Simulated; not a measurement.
## Collinear magnetic orders of 1 ML Ni on Os(0001), hcp site, 3 substrate layers

Does 1 ML Ni on Os(0001), hcp site, 3 substrate layers prefer parallel or opposed moments?

Method: PBE; plane-wave spin-polarised DFT, collinear, PAW, self-consistent single point; PAW set soft_1.

## 1. Set-up

The cell holds 4 atoms: 3 Os and 1 Ni. Cell: a = 2.734 Å, b = 2.734 Å, c = 20.395 Å, α = 90.0°, β = 90.0°, γ = 120.0°. pseudomorphic film on the measured substrate lattice, hard-sphere layer spacings, unrelaxed, 14 A of vacuum. Vacuum lies along c.

## 2. Run 1 (ferro +)

The density is converged from the given moments; the state reached depends on that start.

All moments start parallel, the simplest order.

Contents of input.yaml:

```yaml
crystal:
  lattice:
    - [2.7341, 0.0, 0.0]
    - [-1.36705, 2.3678, 0.0]
    - [0.0, 0.0, 20.394535]
  atoms:
    - { symbol: Os, position: [0.0, 0.0, 0.343229] }
    - { symbol: Os, position: [0.666667, 0.333333, 0.449133] }
    - { symbol: Os, position: [0.0, 0.0, 0.555036] }
    - { symbol: Ni, position: [0.666667, 0.333333, 0.656771], spin: 1.0 }
magnetization:
  spin_polarized: true
kpoints:
  mp_grid: { grid: [16, 16, 1] }
hamiltonian:
  xc: pbe
  pseudopotentials: { kind: paw, paw: { folder: soft_1 } }
scf:
  occupations: { method: fermi_dirac, width: 0.1 }
  lower_state_search: "off"
checkpoint:
  write: ground.run
  compress: false
  write_wavefunctions: false
  write_every: 100000
```

Started as:

```bash
$ dft run input.yaml --threads 4 --pin off --max-ram 8192MiB --backend cpu --events-out ev --progress --plain --runs-dir out
```

Numbers of over 12 decimals in the logs are rounded to 6 here.

Output:

```text
Warning: the atoms were moved onto the symmetric positions of the space group found under crystal.symmetry.tolerance 1.0e-5 (fractional; no operation is sought that the atoms, as they stand in a round, miss by more than twice it, and no atom is moved by as much as it), and the run uses the moved positions. Before a round's move an operation carried an atom to 1.37e-6 Å from where it should land, the largest such dist [...]
Engine: dft, aarch64-unknown-linux-gnu
Pseudopotentials: kind: paw
Pseudopotential: Os, paw, valence charge 16, recommended cutoff 420 eV (normal), soft_1/Os.paw
Pseudopotential: Ni, paw, valence charge 18, recommended cutoff 420 eV (normal), soft_1/Ni.paw
Functional definition: PBE
  parameter kappa = 0.804
  parameter beta = 0.066725
  exchange = pbe_x(kappa = kappa, mu = beta*pi^2/3)
  correlation = pbe_c(beta = beta)
Crystal: 4 atoms, lattice volume = 132.030 Å³
Basis set: ecut = 420 eV, 2607 PW (Γ)
Bands: 41, of which v1, the nominal top of the filled ones, is band 33 counted from 1 (32 counted from 0)
Symmetry: 6 space group operations
Space group: P3m1 (ITA 156), of the structure as read, at distance tolerance 5.1e-5 Å
Magnetic group: BNS 156.49 (UNI 1279), of the structure as read, at distance tolerance 5.1e-5 Å
k-points: 30 of 256 (time reversal used)
Non-local potential: Os, projectors of the file, l = 0: 3, l = 1: 2, l = 2: 2, l = 3: 1
Non-local potential: Ni, projectors of the file, l = 0: 3, l = 1: 2, l = 2: 3, l = 3: 1
PAW form: soft (Blöchl's): semilocal exchange-correlation on the pseudo side does not see the compensation charge
PAW one-centre angular grid: Os, 590 points (default); XC on 64 Gauss nodes
PAW one-centre angular grid: Ni, 590 points (default); XC on 64 Gauss nodes
Initial density: superposition of atomic densities (neutral atoms: chi_scale 0, normalization atom)
Starting moments: Σ|m| = 1 μB on 1 of 4 sites
Initial wavefunctions: pseudopotential atomic-orbital guess
Functional: x = pbe(κ = 0.804, μ = 0.219515), c = pbe(β = 0.066725)
SCF iter   1: F=—  HF=-39997.477967 eV  |F-HF|=—  |Δ(HF+E_count)|=         —  Δρ=9.10e-2 (↑3.06e-2 ↓9.10e-2)  dr2=4.62e1  dr2_m=1.41e0  M=0.146 μB ∫|m|=0.184 μB  β_m=0.30  ethr=3.10e-3  ⟨swp⟩=8.6  Hψ=11468  notcnv=0
preconditioner: auto → LDOS  [metal: Δε(μ)=0.013 eV  Ē_g=6.453 eV  σ=0.100 eV  W_gap=0.03  n_scr=14 (ndim 8)  ℏωp=18.8 eV  f_vac=0.512  D(μ)=2.95/eV (n_scr^D=12)]
spin=Collinear: LDOS preconditioning applied to the charge; magnetization (m = ρ↑ − ρ↓) channel mixes plain (no charge-response kernel on spin).
SCF iter   2: F=—  HF=-39995.683837 eV  |F-HF|=—  |Δ(HF+E_count)|=    1.79e0  Δρ=2.00e-2 (↑2.00e-2 ↓1.47e-2)  dr2=5.43e0  dr2_m=1.36e-1  M=0.424 μB ∫|m|=0.503 μB  β_m=0.30  ethr=3.10e-3  ⟨swp⟩=2.8  Hψ=5461  notcnv=0  defer=25
SCF iter   3: F=—  HF=-39995.359087 eV  |F-HF|=—  |Δ(HF+E_count)|=   3.25e-1  Δρ=1.17e-2 (↑7.04e-3 ↓1.17e-2)  dr2=8.39e-1  dr2_m=5.25e-2  M=0.437 μB ∫|m|=0.527 μB  β_m=0.30  ethr=3.10e-3  ⟨swp⟩=2.3  Hψ=3945  notcnv=0  defer=20
SCF iter   4: F=—  HF=-39995.330791 eV  |F-HF|=—  |Δ(HF+E_count)|=   2.83e-2  Δρ=9.75e-3 (↑8.87e-3 ↓9.75e-3)  dr2=9.12e-1  dr2_m=2.58e-3  M=0.544 μB ∫|m|=0.647 μB  β_m=1.00  ethr=1.27e-3  ⟨swp⟩=2.2  Hψ=3721  notcnv=0  defer=18
SCF iter   5: F=—  HF=-39995.338610 eV  |F-HF|=—  |Δ(HF+E_count)|=   7.82e-3  Δρ=1.32e-2 (↑2.58e-3 ↓1.32e-2)  dr2=6.89e-1  dr2_m=4.50e-2  M=0.407 μB ∫|m|=0.525 μB  β_m=0.30  ethr=1.27e-3  ⟨swp⟩=2.1  Hψ=3284  notcnv=0  defer=18
SCF iter   6: F=—  HF=-39995.324349 eV  |F-HF|=—  |Δ(HF+E_count)|=   1.43e-2  Δρ=2.49e-3 (↑1.98e-3 ↓2.49e-3)  dr2=5.72e-3  dr2_m=5.31e-3  M=0.456 μB ∫|m|=0.574 μB  β_m=1.00  ethr=1.04e-3  ⟨swp⟩=1.9  Hψ=3646  notcnv=0  defer=18
SCF iter   7: F=—  HF=-39995.325452 eV  |F-HF|=—  |Δ(HF+E_count)|=   1.10e-3  Δρ=8.22e-4 (↑8.22e-4 ↓5.06e-4)  dr2=6.51e-4  dr2_m=3.70e-4  M=0.447 μB ∫|m|=0.565 μB  β_m=0.30  ethr=8.66e-6  ⟨swp⟩=2.4  Hψ=4169  notcnv=0  defer=18
SCF iter   8: F=—  HF=-39995.326514 eV  |F-HF|=—  |Δ(HF+E_count)|=   1.06e-3  Δρ=2.10e-3 (↑2.88e-4 ↓2.10e-3)  dr2=9.12e-3  dr2_m=1.56e-3  M=0.432 μB ∫|m|=0.547 μB  β_m=0.30  ethr=9.87e-7  ⟨swp⟩=2.8  Hψ=4620  notcnv=0  defer=18
Mixer restart at iter 8: flushing history
spin-set hold released at iteration 8 (site moments contracting): the magnetisation degrees of freedom join the quasi-Newton model from the next iteration; the mixer history was flushed
SCF iter   9: F=—  HF=-39995.326843 eV  |F-HF|=—  |Δ(HF+E_count)|=   3.29e-4  Δρ=1.72e-3 (↑5.22e-4 ↓1.72e-3)  dr2=6.89e-3  dr2_m=1.47e-3  M=0.428 μB ∫|m|=0.540 μB  β_m=0.46  ethr=9.87e-7  ⟨swp⟩=2.0  Hψ=3128  notcnv=0  defer=18
[...]
SCF iter  13: F=—  HF=-39995.327749 eV  |F-HF|=—  |Δ(HF+E_count)|=   6.52e-5  Δρ=8.62e-5 (↑6.56e-5 ↓8.62e-5)  dr2=4.60e-5  dr2_m=4.61e-6  M=0.378 μB ∫|m|=0.463 μB  β_m=0.68  ethr=5.84e-8  ⟨swp⟩=3.0  Hψ=4871  notcnv=0  defer=18
SCF iter  14: F=—  HF=-39995.327744 eV  |F-HF|=—  |Δ(HF+E_count)|=   4.80e-6  Δρ=6.34e-5 (↑2.66e-5 ↓6.34e-5)  dr2=9.31e-6  dr2_m=2.26e-6  M=0.376 μB ∫|m|=0.460 μB  β_m=0.84  ethr=5.84e-8  ⟨swp⟩=2.2  Hψ=3667  notcnv=0  defer=18
SCF iter  15: F=—  HF=-39995.327751 eV  |F-HF|=—  |Δ(HF+E_count)|=   6.41e-6  Δρ=6.66e-5 (↑2.94e-5 ↓6.66e-5)  dr2=1.43e-5  dr2_m=6.90e-7  M=0.372 μB ∫|m|=0.455 μB  β_m=0.78  ethr=1.41e-8  ⟨swp⟩=2.3  Hψ=4339  notcnv=0  defer=18
SCF iter  16: F=—  HF=-39995.327751 eV  |F-HF|=—  |Δ(HF+E_count)|=   3.83e-8  Δρ=2.57e-5 (↑1.80e-5 ↓2.57e-5)  dr2=1.90e-6  dr2_m=1.22e-7  M=0.370 μB ∫|m|=0.453 μB  β_m=0.82  ethr=1.41e-8  ⟨swp⟩=1.6  Hψ=2638  notcnv=0  defer=18
SCF iter  17: F=—  HF=-39995.327751 eV  |F-HF|=—  |Δ(HF+E_count)|=   8.46e-8  Δρ=1.28e-5 (↑2.72e-6 ↓1.28e-5)  dr2=3.72e-7  dr2_m=5.34e-8  M=0.369 μB ∫|m|=0.452 μB  β_m=0.75  ethr=2.89e-9  ⟨swp⟩=2.3  Hψ=3891  notcnv=0  defer=18
iter 18 did not close the SCF: its close was put off for a magnetic moment that had not settled (scf_convergence_deferred on its scf_iter line)
SCF iter  18: F=-39995.327751 eV  HF=-39995.327751 eV  |F-HF|=3.10e-8  |Δ(HF+E_count)|=   4.33e-8  Δρ=2.50e-6 (↑2.50e-6 ↓2.00e-6)  dr2=4.00e-8  dr2_m=4.16e-9  M=0.370 μB ∫|m|=0.452 μB  β_m=0.69  ethr=1.52e-10  ⟨swp⟩=1.9  Hψ=7459  notcnv=0
iter 19 did not close the SCF: its close was put off for a magnetic moment that had not settled (scf_convergence_deferred on its scf_iter line)
SCF iter  19: F=-39995.327751 eV  HF=-39995.327751 eV  |F-HF|=6.40e-8  |Δ(HF+E_count)|=   1.08e-8  Δρ=4.36e-6 (↑4.36e-6 ↓3.96e-6)  dr2=6.57e-8  dr2_m=9.55e-10  M=0.370 μB ∫|m|=0.452 μB  β_m=0.52  ethr=6.06e-11  ⟨swp⟩=1.4  Hψ=6735  notcnv=0
SCF iter  20: F=-39995.327751 eV  HF=-39995.327751 eV  |F-HF|=6.65e-9  |Δ(HF+E_count)|=   2.63e-9  Δρ=1.25e-6 (↑8.16e-7 ↓1.25e-6)  dr2=7.36e-9  dr2_m=1.67e-10  M=0.370 μB ∫|m|=0.452 μB  ethr=6.06e-11  ⟨swp⟩=1.4  Hψ=5854  notcnv=0
SCF 1 converged in 20 iterations: F = -39995.327751 eV  dr2 = 7.36e-9
  greatest PAW one-centre occupation: 1.001 electrons in one spin orbital (limit 2), on the Ni atom at site 3 (counted from 0), in its partial waves of l = 1
SCF converged after 20 iterations
Magnetization: 0.3699 μB (33.1849 up, 32.8151 down)
Absolute magnetization: 0.4527 μB (∫|ρ↑−ρ↓|, with the PAW one-centre terms)
Spin contamination: 0.0304 ħ² per cell (⟨S²⟩ above its minimum at these occupations)
Per-site moments (μB) at R_I (Å): [(-0.00129374, 1.103526), (-0.013704, 1.103519), (0.039566, 1.075409), (0.355523, 1.075409)]
Free energy (F): -39995.327751 eV
Harris-Foulkes:  -39995.327751 eV  (|F-HF|=6.65e-9)
Internal energy: -39995.188683 eV  (E = F + TS)
E sigma→0 (E₀):  -39995.258217 eV
Entropy (-TS):   -0.139067 eV (-34.767 meV/atom)
Fermi energy:    6.749477 eV
--- Per-component energies (eV) ---
  E_band       = -1586.398028
  E_kinetic    = 1806.815365
  E_local      = -76955.367497  (includes V_loc(G=0)·N_el)
  E_nonlocal   = 474.089509
  E_hartree    = 37659.010643
  E_xc         = -809.342388
  E_vxc        = -877.326073  (∫ρ·V_xc dr)
  E_paw        = -28800.587104  (= ΣΔE_a)
  E_vpaw       = -1352.629780  (= ΣTr[D̂ρ^β])
  E_aug_tail   = 0.002287  (compensation charges beyond the density's cutoff)
  E_ewald      = 26630.190502
  E_smearing   = -0.139067  (= −TS)
  E_closure    = 0.000000  (closes the sum)
  Σ components = -39995.327751   (vs F -39995.327751, Δ=0.00e0)
```

Wall time 14 s (4 threads of Arm Neoverse V2, shared host); peak memory 0.53 GiB.

In the SCF lines HF is the Harris–Foulkes energy and dr2 the Hartree energy of the density residual, in eV; the loop may stop once dr2 is under the threshold and the program's other checks hold. Hψ counts applications of the Hamiltonian.

Site moment by atom:

```csv
atom,site moment (μB)
Os1,-0.001
Os2,-0.014
Os3,0.040
Ni4,0.356
```

The run ends ferromagnetic, with moments up to 0.356 μB.

## 3. Order 2, typed as antiferro q=(0,1/2,0) +−

Wavevectors q are in fractions of the reciprocal vectors of the first cell as typed.

Opposed moments come next; the k mesh has the same density, so that energies compare.

This order needs a doubled cell of 8 atoms.

input.yaml, the sections that differ from step 2:

```yaml
crystal:
  lattice:
    - [2.7341, 0.0, 0.0]
    - [-2.7341, 4.7356, 0.0]
    - [0.0, 0.0, 20.394535]
  atoms:
    - { symbol: Os, position: [0.0, 0.0, 0.343229] }
    - { symbol: Os, position: [0.0, 0.5, 0.343229] }
    - { symbol: Os, position: [0.666667, 0.1666665, 0.449133] }
    - { symbol: Os, position: [0.666667, 0.6666665, 0.449133] }
    - { symbol: Os, position: [0.0, 0.0, 0.555036] }
    - { symbol: Os, position: [0.0, 0.5, 0.555036] }
    - { symbol: Ni, position: [0.666667, 0.1666665, 0.656771], spin: 1.0 }
    - { symbol: Ni, position: [0.666667, 0.6666665, 0.656771], spin: -1.0 }
kpoints:
  mp_grid: { grid: [16, 8, 1] }
# magnetization, hamiltonian, scf, checkpoint: as in step 2
```

Output:

```text
[...]
Crystal: 8 atoms, lattice volume = 264.060 Å³
Basis set: ecut = 420 eV, 5163 PW (Γ)
Bands: 81, of which v1, the nominal top of the filled ones, is band 66 counted from 1 (65 counted from 0)
Symmetry: 2 space group operations
[...]
k-points: 41 of 128 (time reversal used)
[...]
Starting moments: Σ|m| = 2 μB on 2 of 8 sites
Starting magnetic order: antiferromagnet; a translation exchanges its spin sublattices: spin-degenerate at every k-point
[...]
SCF iter   1: F=—  HF=-79994.967057 eV  |F-HF|=—  |Δ(HF+E_count)|=         —  Δρ=6.77e-2 (↑6.77e-2 ↓6.77e-2)  dr2=9.19e1  dr2_m=2.78e0  M=0.000 μB ∫|m|=0.352 μB  β_m=0.30  ethr=3.10e-3  ⟨swp⟩=7.8  Hψ=14744  notcnv=0  defer=15
[...]
SCF iter  23: F=-79990.651084 eV  HF=-79990.651084 eV  |F-HF|=4.37e-11  |Δ(HF+E_count)|=  3.49e-10  Δρ=1.94e-7 (↑1.94e-7 ↓1.94e-7)  dr2=3.22e-10  dr2_m=7.09e-11  M=0.000 μB ∫|m|=0.000 μB  ethr=1.00e-12  ⟨swp⟩=1.4  Hψ=10038  notcnv=0
WARN: the starting moments were not kept: the SCF closed with an absolute magnetisation of 4.5e-5 μB, where they sum to 2 μB in size (2 sites). That is at most 0.1 of that sum. Measured as dr2_m measures the in/out step, that magnetisation stands 1.4e-10 eV from none, at or under the dr2_threshold of 1.0e-7 eV: it is no larger than a step whose dr2_m would equal this threshold. The system may hold no moment; this SCF [...]
SCF 1 converged in 23 iterations: F = -79990.651084 eV  dr2 = 3.22e-10
[...]
SCF converged after 23 iterations
Magnetization: 0.0000 μB (66.0000 up, 66.0000 down)
Absolute magnetization: 0.0000 μB (∫|ρ↑−ρ↓|, with the PAW one-centre terms)
[...]
Per-site moments (μB) at R_I (Å): [(8.212175788360665e-6, 1.103526), (-8.212175788360658e-6, 1.103526), (-2.090513445464349e-6, 1.103519), (2.090513445464349e-6, 1.103519), (5.041491899044812e-6, 1.075409), (-5.041491899044812e-6, 1.075409), (2.8225595198595628e-6, 1.075409), (-2.8225595198595636e-6, 1.075409)]
Free energy (F): -79990.651084 eV
[...]
Internal energy: -79990.360006 eV  (E = F + TS)
E sigma→0 (E₀):  -79990.505545 eV
Entropy (-TS):   -0.291078 eV (-36.385 meV/atom)
Fermi energy:    6.733754 eV
[...]
```

Wall time 41 s (4 threads); peak memory 1.3 GiB.

The site moment vanishes on all atoms.

The run ends non-magnetic by the rule used here (no moment over 0.15 μB; the largest is 0.000), 0.552 meV an atom above the first run in free energy.

## 4. Ranking

Lowest of the starts tried; no proof of the ground state; «order kept» is no where a typed moment turned over or fell under 0.15 μB. Ranking, by row:

```csv
typed order,final state,order kept,energy over the lowest (meV an atom),energy (meV a magnetic atom),largest moment (μB),net moment (μB a cell),atoms
ferro +,ferromagnetic,yes,0,0,0.356,0.37,4
"antiferro q=(0,1/2,0) +-",non-magnetic,no,0.552,2.209,0,0,8
```

## 5. Outcome

* lowest state found: ferromagnetic (typed ferro +)
* largest site moment in that state: 0.356 μB
* net moment a cell in that state: 0.37 μB
* next state: non-magnetic, 2.21 meV a magnetic atom higher

Of the runs that finished, the ferromagnetic state from the start «ferro +» lies lowest, with moments up to 0.356 μB, 2.2 meV a magnetic atom below the next, a non-magnetic state. That difference is the free energy gained by forming the moments at this smearing; at zero width it is larger. 1 of 2 starts lost or turned typed moments, so their energies belong to the state reached, not the one typed. These are free energies at a smearing of 0.1 eV; extrapolated to zero width the step to the next state is 5.44 meV a magnetic atom.

What this leaves open: Only free energies at a smearing of 0.1 eV are compared; with states at the Fermi level the differences shift at zero width. Only 2 distinct end states were reached, which is no proof of the ground state: further patterns and wavevectors are not in the ranking. The program's own search for lower states was off in the run that this rests on.

[Logs and program files are shortened in this print: banners, set-up blocks, solver, clock and traceback lines can be left out without a mark of their own.]

[Logs are printed without paths, hosts, clocks, repeated set-up lines and the standing remarks that a program may print on its own settings, such as how far it seeks lower states.]

[Hosts, paths, dates, database ids (printed as entryN), source tags and the programs' standing remarks are cut or masked in the printed files.]

[Where a cell is said to come from a database of computed structures, the database is the Materials Project.]
